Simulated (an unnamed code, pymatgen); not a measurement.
**What cell gives these lines?**

The list is the powder pattern of one crystalline phase, taken with X-rays of λ = 1.2398 Å. Its formula is SrSc3Al.

Calculated pattern (pymatgen): kinematic powder X-ray diffraction, neutral independent atoms without anomalous dispersion, Lorentz-polarisation factor of an unpolarised beam without monochromator, isotropic B of 1 Å² (Sr), 1.31 Å² (Sc) and 1.65 Å² (Al). Listed are lines of intensity 2 or more between 0° and 75°.

| 2θ (°) | I |
| --- | --- |
| 18.775 | 32.2 |
| 23.047 | 100.0 |
| 26.674 | 80.3 |
| 32.821 | 14.4 |
| 38.079 | 52.0 |
| 42.782 | 6.4 |
| 44.981 | 35.8 |
| 47.099 | 16.3 |
| 51.132 | 7.1 |
| 54.948 | 6.7 |
| 58.594 | 3.3 |
| 60.363 | 11.4 |
| 62.102 | 16.3 |
| 68.809 | 10.5 |
| 72.045 | 3.0 |
| 73.641 | 6.7 |

Find the lattice, the cell and the symmetry.

Take 1/d² = (2 sin θ/λ)² for each line. The values are whole multiples N of one number, 0.034617 Å⁻², so the metric is cubic with N = h² + k² + l².

```
2θ (°)  1/d² (Å⁻²)   N       hkl  a = d√N (Å)
18.775     0.06923   2       110       5.3747
23.047     0.10385   3       111       5.3747
26.674     0.13847   4       200       5.3746
32.821     0.20770   6       211       5.3747
38.079     0.27693   8       220       5.3747
42.782     0.34618  10       310       5.3746
44.981     0.38079  11       311       5.3747
47.099     0.41541  12       222       5.3747
51.132     0.48464  14       321       5.3747
54.948     0.55387  16       400       5.3747
58.594     0.62312  18  411, 330       5.3746
60.363     0.65773  19       331       5.3747
62.102     0.69234  20       420       5.3747
68.809     0.83081  24       422       5.3747
72.045     0.90004  26  431, 510       5.3747
73.641     0.93467  27  511, 333       5.3747
```

Cell: a = 5.3747 Å; volume 155.3 Å³.

In the true structure no condition holds for general hkl: the lattice is primitive. The space group sets no further condition on zones or rows. Absences alone leave P23, Pm-3, P432, P-43m and Pm-3m; intensities must choose among them. The listed lines don't settle it: they also obey conditions that the true group lacks (for one, 0kl: k+l=2n), since the lines that break them are weak, overlapped or out of range. Groups such as Pn-3, Pn-3m, P2_13 and P4_232, each with conditions of its own, can't be excluded from this list.

In the model, 1 formula unit of SrSc3Al fills the cell, 31.1 Å³ a site, density 2.67 g/cm³.

The pattern was computed from this structure, SrSc₃Al, Pm-3m (no. 221):

| site | atom | x | y | z |
| --- | --- | --- | --- | --- |
| 1a | Sr | 0 | 0 | 0 |
| 3c | Sc | 1/2 | 1/2 | 0 |
| 1b | Al | 1/2 | 1/2 | 1/2 |

The structure is made up (other elements in a known structure type) and was relaxed with DFT (PBE) in that symmetry; it need not be stable.

Wall times of the underlying runs (SrSc3Al), all on 4 threads of Arm Neoverse V1, shared host:

| program | run | level | atoms | k-mesh | cutoff | wall time |
| --- | --- | --- | --- | --- | --- | --- |
| pymatgen | X-ray powder pattern | – | – | – | – | 1.4 s |
| unnamed code | cell relaxation | PBE | 5 | 6×6×6 | 420 eV | 10 s |

[Logs are printed without paths, hosts, clocks, repeated set-up lines and the standing remarks that a program may print on its own settings, such as how far it seeks lower states.]

[A formula made up here can match a known compound.]
